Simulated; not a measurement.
# I(V) of Rh(100) / 1 layer LiF / Ir(100), part 2 of 2

Aim: the current through Rh(100) / 1 layer LiF / Ir(100) against voltage, with the density solved under bias.

unnamed code; plane-wave DFT, PBE+D3(BJ), PAW files; relaxation of a short slab with its lowest layers held; PAW set soft_1 (the session's first sound run).

So far. Step 2 (Relaxation of a short slab): One spacing between layers goes from 2.90 Å at the start to 2.28 Å. The largest force component on a free atom ends at 0.012 eV/Å, under the tolerance of 0.03, after 11 steps.

### Step 3. The bias sweep

Bulk layers are now laid under and over the relaxed middle, so that the leads repeat exactly. The density is solved on a 7×7 mesh with one point along the slab's normal, since vacuum closes the cell; the transmission takes a finer 22×22 mesh, because tunnelling weighs small parts of the zone. The current is taken at 300 K, and the energy step of 0.036 eV resolves that Fermi function; the density is filled with the wider smearing of 0.1 eV, which the coarser mesh needs. The outer part of each lead acts as a reservoir. Both signs of the bias are run because the two electrodes differ.

This step: plane-wave DFT, PBE, PAW files; density and current solved under bias between two reservoirs (Landauer), middle relaxed in a short slab, bulk layers laid on; PAW set soft_1.

System of this step: Rh(100) / 1 layer LiF / Ir(100). The cell holds 27 atoms: 13 Rh, 1 F, 1 Li and 12 Ir. Cell: a = 2.689 Å, b = 2.689 Å, c = 63.422 Å, α = 90.0°, β = 90.0°, γ = 90.0°. It derives from LiF and Ir and Rh. Regions: left lead, 13 atoms (13 Rh); barrier, 2 atoms (1 F and 1 Li); right lead, 12 atoms (12 Ir). Vacuum lies along c.

Contents of input.yaml:

```yaml
crystal:
  lattice:
    - [2.6891977995, 0.0, 0.0]
    - [0.0, 2.6891977995, 0.0]
    - [0.0, 0.0, 63.4219136844]
  atoms:
    - { symbol: Rh, position: [0.0, 0.0, 0.1103719455] }
    - { symbol: Rh, position: [0.5, 0.5, 0.1403544845] }
    - { symbol: Rh, position: [0.0, 0.0, 0.1703370235] }
    - { symbol: Rh, position: [0.5, 0.5, 0.2003195625] }
    - { symbol: Rh, position: [0.0, 0.0, 0.2303021015] }
    - { symbol: Rh, position: [0.5, 0.5, 0.2602846404] }
    - { symbol: Rh, position: [0.0, 0.0, 0.2902671794] }
    - { symbol: Rh, position: [0.5, 0.5, 0.3202497184] }
    - { symbol: Rh, position: [0.0, 0.0, 0.3502322574] }
    - { symbol: Rh, position: [0.5, 0.5, 0.3802147964] }
    - { symbol: Rh, position: [0.0, 0.0, 0.4101973354] }
    - { symbol: Rh, position: [0.5, 0.5, 0.440147685] }
    - { symbol: Rh, position: [0.0, 0.0, 0.4694007644] }
    - { symbol: F, position: [0.0, 0.0, 0.5053450355] }
    - { symbol: Li, position: [0.5, 0.5, 0.5124781514] }
    - { symbol: Ir, position: [0.0, 0.0, 0.5518325233] }
    - { symbol: Ir, position: [0.5, 0.5, 0.5811350973] }
    - { symbol: Ir, position: [0.0, 0.0, 0.611984393] }
    - { symbol: Ir, position: [0.5, 0.5, 0.6428336888] }
    - { symbol: Ir, position: [0.0, 0.0, 0.6736829845] }
    - { symbol: Ir, position: [0.5, 0.5, 0.7045322802] }
    - { symbol: Ir, position: [0.0, 0.0, 0.7353815759] }
    - { symbol: Ir, position: [0.5, 0.5, 0.7662308716] }
    - { symbol: Ir, position: [0.0, 0.0, 0.7970801674] }
    - { symbol: Ir, position: [0.5, 0.5, 0.8279294631] }
    - { symbol: Ir, position: [0.0, 0.0, 0.8587787588] }
    - { symbol: Ir, position: [0.5, 0.5, 0.8896280545] }
kpoints:
  mp_grid: { grid: [7, 7, 1] }
hamiltonian:
  xc: pbe
  pseudopotentials: { kind: paw, paw: { folder: soft_1 } }
scf:
  occupations: { method: fermi_dirac, width: 0.1 }
  max_iter: 80
output:
  current_voltage:
    leads: [[4, 6], [21, 23]]
    bias: [0.5, -0.5, 1.0, -1.0]
    kmesh: [22, 22]
    de: 0.036
    electrode_ends: [12, 15]
  write_potential: true
  write_density: true
  volumetric_format: npy
  elf: true
```

Run with:

```
$ dft run input.yaml --threads 4 --pin off --max-ram 15360MiB --backend cpu --events-out ev --progress --plain --runs-dir out
```

Numbers of over 12 decimals in the logs are rounded to 6 here.

Output:

```text
[...]
Crystal: 27 atoms, lattice volume = 458.654 Å³
Basis set: ecut = 420 eV, 9087 PW (Γ)
Bands: 261, of which v1, the nominal top of the filled ones, is band 218 counted from 1 (217 counted from 0)
Symmetry: 8 space group operations
[...]
k-points: 10 of 49
[...]
SCF iter   1: F=—  HF=-227502.463087 eV  |F-HF|=—  |Δ(HF+E_count)|=         —  Δρ=9.98e-2  dr2=1.93e3  ethr=3.10e-3  ⟨swp⟩=6.6  Hψ=9550  notcnv=0  defer=46
[...]
SCF iter  11: F=-227492.304045 eV  HF=-227492.304045 eV  |F-HF|=5.72e-8  |Δ(HF+E_count)|=   3.47e-8  Δρ=2.59e-6  dr2=7.44e-8  ethr=2.30e-11  ⟨swp⟩=13.2  Hψ=8862  notcnv=0
SCF 1 converged in 11 iterations: F = -227492.304045 eV  dr2 = 7.44e-8
[...]
bias +0 V, iteration  1: dr2 1.15e-1 eV, mean Fermi level 17.3813 eV
bias +0 V, iteration  2: dr2 4.99e-3 eV, mean Fermi level 17.3860 eV
bias +0 V, iteration  3: dr2 4.29e-4 eV, mean Fermi level 17.3840 eV
bias +0 V, iteration  4: dr2 4.42e-5 eV, mean Fermi level 17.3842 eV
bias +0 V, iteration  5: dr2 6.63e-6 eV, mean Fermi level 17.3844 eV
bias +0 V, iteration  6: dr2 4.81e-7 eV, mean Fermi level 17.3845 eV
bias +0 V, iteration  7: dr2 3.67e-8 eV, mean Fermi level 17.3845 eV
bias +0.5 V, iteration  1: dr2 8.32e2 eV, mean Fermi level 17.3227 eV
bias +0.5 V, iteration  2: dr2 1.53e2 eV, mean Fermi level 17.3607 eV
bias +0.5 V, iteration  3: dr2 2.57e0 eV, mean Fermi level 17.3753 eV
bias +0.5 V, iteration  4: dr2 6.53e-2 eV, mean Fermi level 17.3797 eV
bias +0.5 V, iteration  5: dr2 1.70e-3 eV, mean Fermi level 17.3803 eV
bias +0.5 V, iteration  6: dr2 5.67e-4 eV, mean Fermi level 17.3800 eV
bias +0.5 V, iteration  7: dr2 5.91e-5 eV, mean Fermi level 17.3801 eV
bias +0.5 V, iteration  8: dr2 3.69e-6 eV, mean Fermi level 17.3801 eV
bias +0.5 V, iteration  9: dr2 5.54e-7 eV, mean Fermi level 17.3801 eV
bias +0.5 V, iteration 10: dr2 6.90e-8 eV, mean Fermi level 17.3801 eV
bias -0.5 V, iteration  1: dr2 2.26e0 eV, mean Fermi level 17.3939 eV
bias -0.5 V, iteration  2: dr2 2.01e-1 eV, mean Fermi level 17.3951 eV
bias -0.5 V, iteration  3: dr2 6.66e-3 eV, mean Fermi level 17.3951 eV
bias -0.5 V, iteration  4: dr2 1.79e-4 eV, mean Fermi level 17.3953 eV
bias -0.5 V, iteration  5: dr2 1.54e-5 eV, mean Fermi level 17.3948 eV
bias -0.5 V, iteration  6: dr2 1.29e-6 eV, mean Fermi level 17.3949 eV
bias -0.5 V, iteration  7: dr2 2.40e-7 eV, mean Fermi level 17.3949 eV
bias -0.5 V, iteration  8: dr2 5.59e-8 eV, mean Fermi level 17.3949 eV
bias +1 V, iteration  1: dr2 7.20e0 eV, mean Fermi level 17.3713 eV
bias +1 V, iteration  2: dr2 1.37e0 eV, mean Fermi level 17.3765 eV
bias +1 V, iteration  3: dr2 1.73e-1 eV, mean Fermi level 17.3759 eV
bias +1 V, iteration  4: dr2 1.40e-2 eV, mean Fermi level 17.3765 eV
bias +1 V, iteration  5: dr2 6.21e-4 eV, mean Fermi level 17.3751 eV
bias +1 V, iteration  6: dr2 1.58e-4 eV, mean Fermi level 17.3751 eV
bias +1 V, iteration  7: dr2 6.05e-5 eV, mean Fermi level 17.3752 eV
bias +1 V, iteration  8: dr2 6.40e-6 eV, mean Fermi level 17.3751 eV
bias +1 V, iteration  9: dr2 4.22e-7 eV, mean Fermi level 17.3752 eV
bias +1 V, iteration 10: dr2 4.24e-8 eV, mean Fermi level 17.3751 eV
bias -1 V, iteration  1: dr2 9.96e0 eV, mean Fermi level 17.4035 eV
bias -1 V, iteration  2: dr2 1.06e0 eV, mean Fermi level 17.4087 eV
bias -1 V, iteration  3: dr2 2.99e-3 eV, mean Fermi level 17.4088 eV
bias -1 V, iteration  4: dr2 1.93e-3 eV, mean Fermi level 17.4092 eV
bias -1 V, iteration  5: dr2 3.41e-4 eV, mean Fermi level 17.4076 eV
bias -1 V, iteration  6: dr2 6.38e-5 eV, mean Fermi level 17.4070 eV
bias -1 V, iteration  7: dr2 1.58e-5 eV, mean Fermi level 17.4073 eV
bias -1 V, iteration  8: dr2 2.78e-6 eV, mean Fermi level 17.4074 eV
bias -1 V, iteration  9: dr2 3.88e-7 eV, mean Fermi level 17.4074 eV
bias -1 V, iteration 10: dr2 5.21e-8 eV, mean Fermi level 17.4074 eV
transmission: 367 of 3666 steps passed
transmission: 734 of 3666 steps passed
[...]
transmission: 3666 of 3666 steps passed
WARN: The output density's exchange-correlation potential varies sharply where the density is thin. Do not read a vacuum level from v_tot or v_xc, or from such a field of the output density. On a cell that repeats whose density bears no net charge and no dipole along the vacuum's axis use v_es (v_loc + v_h of the components); under efield.dipole_correction with no amplitude use v_es + v_field, which holds any externa [...]
SCF converged after 11 iterations
Free energy (F): -227492.304045 eV
[...]
Internal energy: -227491.404518 eV  (E = F + TS)
E sigma→0 (E₀):  -227491.854281 eV
Entropy (-TS):   -0.899527 eV (-33.316 meV/atom)
Fermi energy:    17.381249 eV
[...]
--- Band table (eV; the first three rows and the last of 10) ---
  k-point 0: bands = [... 214 lower, 16.9614, 17.0227, 17.0430, 17.0430, 17.0705, 17.2150, 17.3234, 17.4044, ... 39 higher]
  k-point 1: bands = [... 214 lower, 16.6012, 16.6591, 16.6977, 16.7033, 16.8095, 16.8628, 16.9301, 16.9728, ... 39 higher]
  k-point 2: bands = [... 214 lower, 16.8105, 16.8335, 16.8892, 16.9043, 16.9138, 16.9588, 17.0234, 17.0419, ... 39 higher]
  k-point 9: bands = [... 214 lower, 18.0674, 18.1219, 18.2466, 18.4094, 18.4739, 18.5132, 18.5162, 18.5199, ... 39 higher]
--- Current–voltage curve ---
  leads      : [4, 6] from 7.00 to 27.92 and [21, 23] from 36.86 to 56.42 Å, reservoirs outside 20.31 and 43.97
  electrodes : end at 29.77 and 35.00 Å
  density    : 287 bands, filled at a thermal energy of 1.000e-1 eV; current at 300 K
  bias (V)   current (A)   every other point   every other energy   edges, levels   drop (V)   electrons moved   misfit (meV)   iterations
        +0      0.0000e0            0.0000e0             0.0000e0        0.0000e0     +0.000            0.00e0           26.7   7
      +0.5     6.8973e-6           7.0087e-6            6.8842e-6       8.8094e-8     +0.458           6.92e-3           30.3   10
      -0.5    -8.6432e-6          -8.8357e-6           -8.6274e-6       1.2946e-7     -0.440          -5.38e-3           29.0   8
        +1     1.0687e-5           1.0182e-5            1.0688e-5       1.9082e-7     +0.915           1.41e-2           41.0   10
        -1    -1.4041e-5          -1.4172e-5           -1.4035e-5       1.4198e-7     -0.888          -9.32e-3           52.2   10
  At 0 V the conductance is 1.6216e-5 S, 2.2424e14 S/m².
```

Elapsed: 40 min, on 4 threads of Arm Neoverse V1, shared host; peak memory 3.6 GiB; 1.7 h of CPU time.

In the SCF lines HF is the Harris–Foulkes energy and dr2 the Hartree energy of the density residual, in eV; the loop may stop once dr2 is under the threshold and the program's other checks hold. Hψ counts applications of the Hamiltonian.

This run has no spin polarisation although its electron count is odd.

This step gave:

| Item | Value |
| --- | --- |
| free energy | -227492.3040 eV |
| energy at zero smearing | -227491.8543 eV |
| Fermi energy | 17.38 eV |
| conductance at 0 V | 2.24e14 S/m² |
| conductance at 0 V per cell | 0.2093 G₀ |
| current at 0.5 V | 6.90e-6 A |
| voltage drop at 0.5 V | 0.4577 V |
| current at -0.5 V | -8.64e-6 A |
| voltage drop at -0.5 V | -0.4400 V |
| current at 1 V | 1.07e-5 A |
| voltage drop at 1 V | 0.9150 V |
| current at -1 V | -1.40e-5 A |
| voltage drop at -1 V | -0.8876 V |
| cell area | 7.232 Å² |
| I/V at the lowest positive bias, per cell | 0.1780 G₀ |

Cell area 7.232 Å². Table of current through one cell, I by bias:

```csv
bias (V),"current through one cell, I (μA)"
-1.000,-14.0
-0.500,-8.64
0.000,0
0.500,6.90
1.000,10.7
```

Curves for up to five of the biases; the window between the two Fermi levels is ±V/2. Table of transmission per spin, zone mean by energy, zero at the mean Fermi level; read off at these points:

```csv
energy (eV),0 V,0.5 V,-0.5 V,1 V,-1 V
-0.792,-,-,-,0.102,0.248
-0.684,-,-,-,0.0846,0.225
-0.576,-,-,-,0.0947,0.233
-0.468,-,0.102,0.231,0.141,0.218
-0.324,-,0.122,0.220,0.0996,0.247
-0.216,0.200,0.164,0.217,0.112,0.230
-0.144,0.218,0.185,0.244,0.113,0.208
-0.108,0.203,0.188,0.239,0.123,0.215
-0.036,0.217,0.176,0.225,0.155,0.219
0.000,0.193,0.187,0.235,0.163,0.231
0.072,0.250,0.161,0.220,0.169,0.190
0.108,0.232,0.185,0.225,0.161,0.172
0.216,0.217,0.200,0.217,0.150,0.112
0.324,-,0.194,0.178,0.163,0.101
0.468,-,0.171,0.0930,0.164,0.100
0.576,-,-,-,0.144,0.0885
0.684,-,-,-,0.132,0.0959
0.792,-,-,-,0.138,0.0832
```

Open channels of the leads at 0 V, zone mean against energy, zero at the Fermi level:

```csv
energy (eV),channels left,channels right
-0.288,2,1.89
-0.252,2.05,1.93
-0.216,2.09,1.98
-0.180,2.08,1.97
-0.144,2.17,1.98
-0.108,2.12,2.05
-0.072,2.16,2.02
-0.036,2.16,2.04
0.000,2.19,2.02
0.036,2.21,1.99
0.072,2.29,2.02
0.108,2.33,1.94
0.144,2.33,1.86
0.180,2.31,1.90
0.216,2.30,1.94
0.252,2.44,1.98
0.288,2.33,2.02
```

The Hartree potential energy less that at 0 V, planar mean by z:

```csv
z (Å),0.5 V (eV),-0.5 V (eV),1 V (eV),-1 V (eV)
0,-0.00695,0.0158,-0.0111,0.0334
5,0.222,-0.212,0.443,-0.422
10,0.244,-0.238,0.488,-0.475
15,0.238,-0.230,0.477,-0.461
20,0.227,-0.216,0.454,-0.432
25,0.218,-0.204,0.434,-0.409
30,0.210,-0.208,0.405,-0.414
35,-0.228,0.184,-0.456,0.354
40,-0.227,0.203,-0.452,0.419
45,-0.232,0.231,-0.467,0.466
50,-0.247,0.254,-0.497,0.513
55,-0.255,0.263,-0.511,0.529
60,-0.168,0.174,-0.330,0.352
```

ELF in the ca plane at fractional y = 0.000, with atoms of Rh and F and Ir within 0.2 Å of it. It is the smooth field of the valence electrons, not physical close to the nuclei.

Ten even steps from '0' (0.04) to '9' (0.79), each cell a mean:
```
63222236897422222589851698982136766632112466
42222224665222222367630389961134666432223346
22222222332232222233320146520133443233333334
23333332222332223222320000000144443333433333
23322332222232222222320013200134433233333333
32222223554222222345520279840133555333333335
52222225886322222478741599972135666532222366
73211237998522222589851696882136756642112475
```
Columns run along c (16.0 Å, from fractional 0.36 to 0.61 of the cell), rows up along a (2.7 Å). Atoms in or near the plane, at fractional coordinates: Rh at (0.41, 0.00), Rh at (0.47, 0.00), F at (0.51, 0.00), Ir at (0.55, 0.00), Ir at (0.61, 0.00).

Valence density in the ca plane at fractional y = 0.000, with atoms of Rh and F and Ir within 0.2 Å of it. It is the smooth field of the valence electrons, not physical close to the nuclei.

Ten even steps from '0' (0 e/Å³) to '9' (14 e/Å³), each cell a mean:
```
77300000015851002640000136520000002564100000
33100000002320000110000013210000000232000000
00000000000000000000000000000000000000000000
00000000000000000000000000000000000000000000
00000000000000000000000000000000000000000000
11000000001210000000000011100000000121000000
55200000014641001420000035420000001453100000
99410000027961003851000146630000002565100000
```
Columns run along c (16.0 Å, from fractional 0.41 to 0.66 of the cell), rows up along a (2.7 Å). Atoms in or near the plane, at fractional coordinates: Rh at (0.41, 0.00), Rh at (0.47, 0.00), F at (0.51, 0.00), Ir at (0.55, 0.00), Ir at (0.61, 0.00).

Electrostatic potential energy in the ca plane at fractional y = 0.000, with atoms of Rh and F and Ir within 0.2 Å of it. With pseudopotentials it is smooth inside the atoms' cores, unlike the true potential.

Ten even steps from '0' (-59 eV) to '9' (20 eV), each cell a mean:
```
00279999841015895448999620037999984001589999
33589999974247998779999842368999996324799999
77899999997789999999999987789999998767999999
99999999999999999999999999999999999999999999
88999999998899999999999998899999999888999999
55699999985468999899999864479999997545899999
11379999952026997558999731148999985102699999
00269999840004895347999510027999983000489999
```
Columns run along c (16.0 Å, from fractional 0.41 to 0.66 of the cell; values clipped at the 3rd and 97th percentile), rows up along a (2.7 Å). Atoms in or near the plane, at fractional coordinates: Rh at (0.41, 0.00), Rh at (0.47, 0.00), F at (0.51, 0.00), Ir at (0.55, 0.00), Ir at (0.61, 0.00).

The biased cycles converged, and the potential of a lead differs from one period to the next by at most 52 meV, more than the few hundredths of an eV wanted.

By hand: at 1 V the transmission averages 0.139 per spin between −V/2 and V/2, so I ≈ G0 T V = 7.748×10⁻⁵ S × 0.139 × 1 V = 1.1e-5 A, against 1.1e-5 A from the program's sum.

### Step 4. Differences of the sweep

This step: plane-wave DFT, PBE, PAW files; density and current solved under bias between two reservoirs (Landauer), differences of the sweep; PAW set soft_1.

The dI/dV by differences by bias:

```csv
bias (V),dI/dV by differences (G0 a cell)
-0.750,0.139
-0.250,0.223
0.250,0.178
0.750,0.0978
```

Rectification, by row:

```csv
|V| (V),I(+V) / |I(-V)|
0.5,0.798
1,0.7611
```

### Step 5. What came out

| Quantity | Value |
| --- | --- |
| conductance at 0 V | 2.2e14 S/m² |
| current density at -1 V | -1.94e14 A/m² |
| current density at -0.5 V | -1.20e14 A/m² |
| current density at 0.5 V | 9.54e13 A/m² |
| current density at 1 V | 1.48e14 A/m² |
| voltage drop at 1 V | 0.915 V |

The junction passes 1.5e14 A/m² at 1 V and has a conductance of 2.2e14 S/m² at 0 V. With 0.21 G0 per surface cell the junction lies between tunnelling and contact. 91.5 % of the bias falls between the cuts in the two leads at 1 V, the rest at the reservoirs. From 0.5 to 1 V in size, I/V changes by a factor of 0.77 on the positive branch (sublinear) and 0.81 on the negative one (sublinear). At ±1 V the current is 1.3 times larger when the upper lead has the higher Fermi level, and the half mesh gives the same sense (1.4). The leads' potential fails to repeat by up to 52 meV, more than the few hundredths of an eV wanted. On every other k-point the current differs by up to 4.7 % (at 1 V), a sign, though no proof, that the mesh serves. So thin a layer is no tunnel barrier yet. Spin-orbit coupling is left out, which matters for Ir. The LiF is strained by -5.5 % in plane. Ir(100) is compressed by 0.95 % in plane to fit Rh(100).

[Logs are printed without paths, hosts, clocks, repeated set-up lines and the standing remarks that a program may print on its own settings, such as how far it seeks lower states.]

[Hosts, paths, dates, database ids (printed as entryN), source tags and the programs' standing remarks are cut or masked in the printed files.]
